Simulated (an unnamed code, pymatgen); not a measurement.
# Ti2Mn: calculated diffraction lines

Space group I4/mcm (no. 140), a = 5.7786 Å, c = 5.2711 Å.

| site | atom | x | y | z |
| --- | --- | --- | --- | --- |
| 4a | Mn | 0 | 0 | 3/4 |
| 8h | Ti | 0.1753 | 0.3247 | 1/2 |

The structure is made up (other elements in a known structure type) and was relaxed with DFT (PBEsol) in that symmetry; it need not be stable.

Predict the lines for X-rays of λ = 0.5 Å, 1° to 30° (lines of intensity 1 or more), with isotropic B of 0.55 Å² (Mn) and 0.69 Å² (Ti).

| 2θ (°) | d (Å) | I | hkl |
| --- | --- | --- | --- |
| 7.015 | 4.0861 | 33.0 | 110 |
| 10.886 | 2.6355 | 5.8 | 002 |
| 12.370 | 2.3204 | 100.0 | 211 |
| 12.962 | 2.2148 | 54.2 | 112 |
| 14.057 | 2.0430 | 29.4 | 220 |
| 14.753 | 1.9471 | 79.3 | 202 |
| 15.727 | 1.8274 | 49.9 | 310 |
| 17.814 | 1.6147 | 2.0 | 222 |
| 19.166 | 1.5017 | 1.2 | 312 |
| 19.815 | 1.4530 | 21.0 | 213 |
| 21.153 | 1.3620 | 1.1 | 330 |
| 21.273 | 1.3545 | 22.5 | 411 |
| 21.872 | 1.3178 | 9.1 | 004 |
| 22.312 | 1.2921 | 8.1 | 420 |
| 22.763 | 1.2668 | 10.0 | 402 |
| 22.996 | 1.2542 | 1.9 | 114 |
| 23.848 | 1.2100 | 25.1 | 332 |
| 24.887 | 1.1602 | 3.2 | 422 |
| 26.095 | 1.1074 | 6.3 | 224 |
| 26.379 | 1.0956 | 9.4 | 413 |
| 27.053 | 1.0688 | 13.2 | 314 |
| 27.508 | 1.0515 | 3.5 | 521 |
| 27.788 | 1.0411 | 9.2 | 512 |
| 28.332 | 1.0215 | 1.2 | 440 |
| 29.223 | 0.9910 | 7.2 | 530 |
| 29.680 | 0.9761 | 4.0 | 215 |

The strongest lines are 211 at 12.37°, 202 at 14.75° and 112 at 12.96°. Calculated with pymatgen: kinematic powder X-ray diffraction, neutral independent atoms without anomalous dispersion, Lorentz-polarisation factor of an unpolarised beam without monochromator.

Intensity goes as |F|² × multiplicity × Lorentz-polarisation factor, with F = Σ f exp(−B s²) × Σ exp 2πi(hx + ky + lz) over the elements, s = sin θ/λ (f in electrons):

| hkl | s (Å⁻¹) | Mn: f·T × phase sum | Ti: f·T × phase sum | abs F | m | LP | I |
| --- | --- | --- | --- | --- | --- | --- | --- |
| 211 | 0.215 | 18.03 × (0.00) | 15.07 × (5.76) | 86.8 | 16 | 169.3 | 100.0 |
| 213 | 0.344 | 13.60 × (0.00) | 11.18 × (5.76) | 64.4 | 16 | 64.6 | 21.0 |
| 112 | 0.226 | 17.64 × (-4.00) | 14.72 × (-1.64) | 94.7 | 8 | 154.0 | 54.2 |

For 211, |F| is 45 % of what all atoms in phase would give; for 213 it is 45 %.

Q: Which lines appear with neutrons of λ = 1.1545 Å between 0° and 65°, and how strong are they (lines of intensity 2 or more; isotropic B of 1.32 Å² (Mn) and 1.36 Å² (Ti))?

| 2θ (°) | d (Å) | I | hkl |
| --- | --- | --- | --- |
| 16.243 | 4.0861 | 18.2 | 110 |
| 25.304 | 2.6355 | 6.6 | 002 |
| 28.810 | 2.3204 | 100.0 | 211 |
| 30.215 | 2.2148 | 48.8 | 112 |
| 32.824 | 2.0430 | 29.0 | 220 |
| 34.490 | 1.9471 | 84.1 | 202 |
| 36.830 | 1.8274 | 55.5 | 310 |
| 46.817 | 1.4530 | 34.0 | 213 |
| 50.151 | 1.3620 | 2.6 | 330 |
| 50.451 | 1.3545 | 39.8 | 411 |
| 51.959 | 1.3178 | 15.4 | 004 |
| 53.070 | 1.2921 | 12.8 | 420 |
| 54.216 | 1.2668 | 16.8 | 402 |
| 54.809 | 1.2542 | 2.6 | 114 |
| 56.988 | 1.2100 | 47.7 | 332 |
| 59.675 | 1.1602 | 5.0 | 422 |
| 62.835 | 1.1074 | 13.0 | 224 |
| 63.587 | 1.0956 | 22.8 | 413 |

The strongest lines are 211 at 28.81°, 202 at 34.49° and 310 at 36.83°. Calculated with pymatgen: kinematic powder neutron diffraction, constant wavelength, bound coherent scattering lengths of natural elements, Lorentz factor 1/(sin² θ cos θ), nuclear scattering alone.

Scattering powers: Mn Z = 25, b = -3.73 fm and Ti Z = 22, b = -3.438 fm. Mn and Ti scatter neutrons with a negative length.

Run times and hardware (Ti2Mn), all on 4 threads of Arm Neoverse V2, shared host:

| program | run | level | atoms | k-mesh | cutoff | wall time |
| --- | --- | --- | --- | --- | --- | --- |
| pymatgen | X-ray powder pattern | – | – | – | – | 1.1 s |
| pymatgen | neutron powder pattern | – | – | – | – | 1.1 s |
| unnamed code | cell relaxation | PBEsol, spin-polarised | 6 | 7×7×7 | 420 eV | 58 s |

[A formula made up here can match a known compound.]
